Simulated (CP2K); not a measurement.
# NEXAFS of 3-hydroxypyridine from linear-response TDDFT, part 2 of 2

Wanted: line positions and strengths at the C K edge of 3-hydroxypyridine.

CP2K 2026.2; core excitations of 3-hydroxypyridine by linear-response TDDFT with core-valence separation.

So far. Step 2 (Relaxing the start structure): The optimisation converged. Bond lengths (Å): O1–C2 1.377, C2–C3 1.398, C2–C7 1.404, C3–C4 1.393, C4–C5 1.400, C5–N6 1.345, N6–C7 1.342, O–H 0.974, C–H 1.089 to 1.096.

## 4. GW2X correction, C K edge

Level of this step: core excitations by linear-response TDDFT with core-valence separation, all-electron GAPW, PBEh(45%), GW2X correction of the core level (CP2K).

Changed: GW2X switched on. The orbitals of the earlier run with this functional and basis are copied in, so most of the SCF is skipped.

Contents of run.inp:

```
&GLOBAL
  PROJECT mol
  RUN_TYPE ENERGY
  PRINT_LEVEL LOW
  PREFERRED_DIAG_LIBRARY SCALAPACK
&END GLOBAL
&FORCE_EVAL
  &DFT
    BASIS_SET_FILE_NAME EMSL_BASIS_SETS
    POTENTIAL_FILE_NAME POTENTIAL
    AUTO_BASIS RI_XAS MEDIUM
    CHARGE 0
    &MGRID
      CUTOFF 300
      REL_CUTOFF 50
      NGRIDS 5
    &END MGRID
    &QS
      METHOD GAPW
    &END QS
    &POISSON
      PERIODIC NONE
      PSOLVER WAVELET
    &END POISSON
    &SCF
      SCF_GUESS RESTART
      EPS_SCF 1.0E-07
      MAX_SCF 60
    &END SCF
    &XC
      &XC_FUNCTIONAL
        &HYB_GGA_XC_PBEH
          _BETA 0.45
        &END HYB_GGA_XC_PBEH
      &END XC_FUNCTIONAL
      &HF
        FRACTION 0.45
        &MEMORY
          MAX_MEMORY 4800
        &END MEMORY
      &END HF
    &END XC
    &XAS_TDP
      &DONOR_STATES
        DEFINE_EXCITED BY_INDEX
        ATOM_LIST 2 3 4 5 7
        STATE_TYPES 1s 1s 1s 1s 1s
        N_SEARCH 7
        LOCALIZE
      &END DONOR_STATES
      TAMM_DANCOFF T
      N_EXCITED 30
      GRID C 150 200
      &KERNEL
        RI_REGION 3
        &XC_FUNCTIONAL
          &HYB_GGA_XC_PBEH
            _BETA 0.45
          &END HYB_GGA_XC_PBEH
        &END XC_FUNCTIONAL
        &EXACT_EXCHANGE
          FRACTION 0.45
        &END EXACT_EXCHANGE
      &END KERNEL
      &GW2X
      &END GW2X
    &END XAS_TDP
    &LOCALIZE
    &END LOCALIZE
  &END DFT
  &SUBSYS
    &CELL
      ABC 14 14 14
      PERIODIC NONE
    &END CELL
    &TOPOLOGY
      &CENTER_COORDINATES
      &END CENTER_COORDINATES
    &END TOPOLOGY
    &COORD
      O     2.239843    0.728267   -0.372301
      C     0.968537    0.255539   -0.135819
      C    -0.115649    1.084817   -0.436110
      C    -1.397670    0.596362   -0.192164
      C    -1.554666   -0.691262    0.333209
      N    -0.518172   -1.498529    0.620403
      C     0.714361   -1.021703    0.388744
      H     2.878792    0.039406   -0.115190
      H     0.056508    2.078978   -0.846754
      H    -2.271874    1.209938   -0.410061
      H    -2.549786   -1.093323    0.533415
      H     1.549777   -1.688491    0.632628
    &END COORD
    &KIND O
      BASIS_SET aug-cc-pVDZ
      POTENTIAL ALL
    &END KIND
    &KIND C
      BASIS_SET aug-cc-pVDZ
      POTENTIAL ALL
    &END KIND
    &KIND N
      BASIS_SET aug-cc-pVDZ
      POTENTIAL ALL
    &END KIND
    &KIND H
      BASIS_SET aug-cc-pVDZ
      POTENTIAL ALL
    &END KIND
  &END SUBSYS
&END FORCE_EVAL
```

The run is started by

```console
$ OMP_NUM_THREADS=2 cp2k.psmp -i run.inp -o run.out
```

Numbers of over 12 decimals in the logs are rounded to 6 here.

What it wrote:

```text
 [... SCF ...]
 Total energy:                                              -323.198609
 [...]
  # Start of calculations for donor state of type 1s for atom   4 of kind C
    The following localized MO(s) have been associated with the donor state(s)
    based on the overlap with the components of a minimal STO basis:
                                             Spin   MO index     overlap(sum)
                                                1          7          0.98039
    The next best overlap for spin 1 is 0.00000 for MO with index    1
    Mulliken population analysis retricted to the associated MO(s) yields:
                                                  Spin  MO index     charge
                                                     1         7      0.979
    - GW2X correction for donor MO with spin  1 and MO index    7:
                             iteration                convergence (eV)
                                     1                       11.133174
                                     2                        2.147213
                                     3                        0.030534
                                     4                        0.000005
      Final GW2X shift for this donor MO (eV):   5.794708
    Calculations done:
    First singlet XAS excitation energy (eV):                287.190470
    Ionization potentials for XPS (GW2X):                    292.277165
  # Start of calculations for donor state of type 1s for atom   5 of kind C
    The following localized MO(s) have been associated with the donor state(s)
    based on the overlap with the components of a minimal STO basis:
                                             Spin   MO index     overlap(sum)
                                                1          5          0.98520
    The next best overlap for spin 1 is 0.00000 for MO with index    1
    Mulliken population analysis retricted to the associated MO(s) yields:
                                                  Spin  MO index     charge
                                                     1         5      0.984
    - GW2X correction for donor MO with spin  1 and MO index    5:
                             iteration                convergence (eV)
[...]
Final GW2X shift for this donor MO (eV):   5.726594
    Calculations done:
    First singlet XAS excitation energy (eV):                287.630659
    Ionization potentials for XPS (GW2X):                    292.641568
  # Computing the RI 3-center Exchange integrals for batch    2(/   3) of 1 atoms of kind: C
  # Start of calculations for donor state of type 1s for atom   7 of kind C
    The following localized MO(s) have been associated with the donor state(s)
    based on the overlap with the components of a minimal STO basis:
                                             Spin   MO index     overlap(sum)
[...]
The next best overlap for spin 1 is 0.00000 for MO with index    1
    Mulliken population analysis retricted to the associated MO(s) yields:
                                                  Spin  MO index     charge
[...]
- GW2X correction for donor MO with spin  1 and MO index    4:
                             iteration                convergence (eV)
[...]
Final GW2X shift for this donor MO (eV):   5.643066
    Calculations done:
    First singlet XAS excitation energy (eV):                287.525715
    Ionization potentials for XPS (GW2X):                    292.752083
  # Computing the RI 3-center Exchange integrals for batch    3(/   3) of 2 atoms of kind: C
  # Start of calculations for donor state of type 1s for atom   2 of kind C
    The following localized MO(s) have been associated with the donor state(s)
    based on the overlap with the components of a minimal STO basis:
                                             Spin   MO index     overlap(sum)
[...]
The next best overlap for spin 1 is 0.00000 for MO with index    1
    Mulliken population analysis retricted to the associated MO(s) yields:
                                                  Spin  MO index     charge
[...]
- GW2X correction for donor MO with spin  1 and MO index    3:
                             iteration                convergence (eV)
[...]
Final GW2X shift for this donor MO (eV):   5.682304
    Calculations done:
    First singlet XAS excitation energy (eV):                288.863231
    Ionization potentials for XPS (GW2X):                    293.810337
  # Start of calculations for donor state of type 1s for atom   3 of kind C
    The following localized MO(s) have been associated with the donor state(s)
    based on the overlap with the components of a minimal STO basis:
                                             Spin   MO index     overlap(sum)
                                                1          6          0.98056
    The next best overlap for spin 1 is 0.00000 for MO with index    1
    Mulliken population analysis retricted to the associated MO(s) yields:
                                                  Spin  MO index     charge
                                                     1         6      0.979
    - GW2X correction for donor MO with spin  1 and MO index    6:
                             iteration                convergence (eV)
[...]
3                        0.030349
                                     4                        0.000005
      Final GW2X shift for this donor MO (eV):   5.774834
    Calculations done:
    First singlet XAS excitation energy (eV):                287.046714
    Ionization potentials for XPS (GW2X):                    292.373993
  !===========================================================================!
  !     End of TDDFPT driven X-rays absorption spectroscopy calculations      !
  !===========================================================================!
 ENERGY| Total FORCE_EVAL ( QS ) energy [hartree]           -321.577170
```

Run time: 54 s. Hardware: 2 threads of Arm Neoverse V1, shared host; peak memory 2.6 GiB.

The closing ENERGY line (-321.577 Ha) differs from the SCF total energy (-323.199 Ha); it is printed after the GW2X step and isn't used here.

Against PBEh(45%) in aug-cc-pVDZ, the leading lines move by +5.68 eV (C2, to 288.86), +5.78 eV (C3, to 287.05), +5.79 eV (C4, to 287.19), +5.73 eV (C5, to 287.63) and +5.65 eV (C7, to 287.53).

| atom | GW2X shift (eV) | core ionisation energy (eV) | leading line (eV) | term value (eV) |
| --- | --- | --- | --- | --- |
| C2 | 5.68 | 293.81 | 288.86 | 4.95 |
| C3 | 5.77 | 292.37 | 287.05 | 5.32 |
| C4 | 5.79 | 292.28 | 287.19 | 5.09 |
| C5 | 5.73 | 292.64 | 287.63 | 5.01 |
| C7 | 5.64 | 292.75 | 287.53 | 5.22 |

## 5. Another basis, C K edge

Changed: basis from aug-cc-pVDZ to 6-311G**.

Contents of run.inp:

```
&GLOBAL
  PROJECT mol
  RUN_TYPE ENERGY
  PRINT_LEVEL LOW
  PREFERRED_DIAG_LIBRARY SCALAPACK
&END GLOBAL
&FORCE_EVAL
  &DFT
    BASIS_SET_FILE_NAME EMSL_BASIS_SETS
    POTENTIAL_FILE_NAME POTENTIAL
    AUTO_BASIS RI_XAS MEDIUM
    CHARGE 0
    &MGRID
      CUTOFF 300
      REL_CUTOFF 50
      NGRIDS 5
    &END MGRID
    &QS
      METHOD GAPW
    &END QS
    &POISSON
      PERIODIC NONE
      PSOLVER WAVELET
    &END POISSON
    &SCF
      SCF_GUESS ATOMIC
      EPS_SCF 1.0E-07
      MAX_SCF 60
    &END SCF
    &XC
      &XC_FUNCTIONAL
        &HYB_GGA_XC_PBEH
          _BETA 0.45
        &END HYB_GGA_XC_PBEH
      &END XC_FUNCTIONAL
      &HF
        FRACTION 0.45
        &MEMORY
          MAX_MEMORY 4800
        &END MEMORY
      &END HF
    &END XC
    &XAS_TDP
      &DONOR_STATES
        DEFINE_EXCITED BY_INDEX
        ATOM_LIST 2 3 4 5 7
        STATE_TYPES 1s 1s 1s 1s 1s
        N_SEARCH 7
        LOCALIZE
      &END DONOR_STATES
      TAMM_DANCOFF T
      N_EXCITED 30
      GRID C 150 200
      &KERNEL
        RI_REGION 3
        &XC_FUNCTIONAL
          &HYB_GGA_XC_PBEH
            _BETA 0.45
          &END HYB_GGA_XC_PBEH
        &END XC_FUNCTIONAL
        &EXACT_EXCHANGE
          FRACTION 0.45
        &END EXACT_EXCHANGE
      &END KERNEL
    &END XAS_TDP
    &LOCALIZE
    &END LOCALIZE
  &END DFT
  &SUBSYS
    &CELL
      ABC 14 14 14
      PERIODIC NONE
    &END CELL
    &TOPOLOGY
      &CENTER_COORDINATES
      &END CENTER_COORDINATES
    &END TOPOLOGY
    &COORD
      O     2.239843    0.728267   -0.372301
      C     0.968537    0.255539   -0.135819
      C    -0.115649    1.084817   -0.436110
      C    -1.397670    0.596362   -0.192164
      C    -1.554666   -0.691262    0.333209
      N    -0.518172   -1.498529    0.620403
      C     0.714361   -1.021703    0.388744
      H     2.878792    0.039406   -0.115190
      H     0.056508    2.078978   -0.846754
      H    -2.271874    1.209938   -0.410061
      H    -2.549786   -1.093323    0.533415
      H     1.549777   -1.688491    0.632628
    &END COORD
    &KIND O
      BASIS_SET 6-311G**
      POTENTIAL ALL
    &END KIND
    &KIND C
      BASIS_SET 6-311G**
      POTENTIAL ALL
    &END KIND
    &KIND N
      BASIS_SET 6-311G**
      POTENTIAL ALL
    &END KIND
    &KIND H
      BASIS_SET 6-311G**
      POTENTIAL ALL
    &END KIND
  &END SUBSYS
&END FORCE_EVAL
```

What it wrote:

```text
 [... SCF ...]
 Total energy:                                              -323.225982
 [...]
  # Start of calculations for donor state of type 1s for atom   4 of kind C
    The following localized MO(s) have been associated with the donor state(s)
    based on the overlap with the components of a minimal STO basis:
                                             Spin   MO index     overlap(sum)
                                                1          7          0.99916
[...]
Mulliken population analysis retricted to the associated MO(s) yields:
                                                  Spin  MO index     charge
                                                     1         6      1.000
    Calculations done:
    First singlet XAS excitation energy (eV):                281.024069
  !===========================================================================!
  !     End of TDDFPT driven X-rays absorption spectroscopy calculations      !
  !===========================================================================!
 ENERGY| Total FORCE_EVAL ( QS ) energy [hartree]           -323.225982
```

The job ended after 68 s (2 threads; peak memory 1.8 GiB).

Against PBEh(45%) in aug-cc-pVDZ, the leading lines move by -0.20 eV (C2, to 282.98), -0.25 eV (C3, to 281.02), -0.27 eV (C4, to 281.13), -0.25 eV (C5, to 281.65) and -0.23 eV (C7, to 281.65). The next line of C2 over the strength cut lies 3.42 eV higher, against 2.86.

| atom | energy (eV) | states | strength, one atom |
| --- | --- | --- | --- |
| C2 (bonded to 2 C and O) | 282.98 | 1 | 0.0632 |
|  | 286.40 | 1 | 0.0195 |
|  | 287.30 | 1 | 0.0106 |
|  | 288.57 | 1 | 0.0063 |
| C3 (bonded to 2 C and H) | 281.02 | 1 | 0.0522 |
|  | 285.01 | 1 | 0.0216 |
|  | 287.11 | 1 | 0.0046 |
|  | 287.63 | 1 | 0.0038 |
| C4 (bonded to 2 C and H) | 281.13 | 1 | 0.0528 |
|  | 283.08 | 1 | 0.0018 |
|  | 284.76 | 1 | 0.0220 |
|  | 287.41 | 1 | 0.0031 |
| C5 (bonded to C, N and H) | 281.65 | 1 | 0.0551 |
|  | 283.24 | 1 | 0.0018 |
|  | 285.55 | 1 | 0.0223 |
|  | 287.28 | 1 | 0.0039 |
| C7 (bonded to C, N and H) | 281.65 | 1 | 0.0505 |
|  | 283.81 | 1 | 0.0026 |
|  | 285.25 | 1 | 0.0228 |
|  | 286.44 | 1 | 0.0057 |

## 6. The C K edge level by level

```
           level  exact exchange (%)  C2 (eV)  C3 (eV)  C4 (eV)  C5 (eV)  C7 (eV)
       PBEh(45%)                  45   283.18   281.27   281.40   281.90   281.88
PBEh(45%) + GW2X                  45   288.86   287.05   287.19   287.63   287.53
```

Leading lines.

## 7. What came out

```json
{"C 1s ionisation energy, PBEh(45%) + GW2X": "C2 293.81, C3 292.37, C4 292.28, C5 292.64 and C7 292.75 eV", "C K edge, leading lines, PBEh(45%) + GW2X": "C2 288.86 eV, C3 287.05 eV, C4 287.19 eV, C5 287.63 eV and C7 287.53 eV"}
```

In words: At PBEh(45%) + GW2X the leading lines run from C3 (bonded to 2 C and H) to C2 (bonded to 2 C and O) over 1.81 eV. Not shown: PBE at the C K edge, which gave a spurious low root or one that runs against the share of exact exchange. Lines are vertical, at one geometry, with no vibrational structure. GW2X ionisation energies and lines can be off by 1 to 2 eV either way, and a good line position may hide errors that cancel. These values hold no scalar relativity, about 0.1 eV for C 1s. Rydberg lines, and the discretised continuum above threshold, depend on the basis and the box.

[Banner, clock and machine lines of the logs are left out without a mark of their own.]

[Logs are printed without paths, hosts, clocks, repeated set-up lines and the standing remarks that a program may print on its own settings, such as how far it seeks lower states.]

[Hosts, paths, dates, database ids (printed as entryN), source tags and the programs' standing remarks are cut or masked in the printed files.]
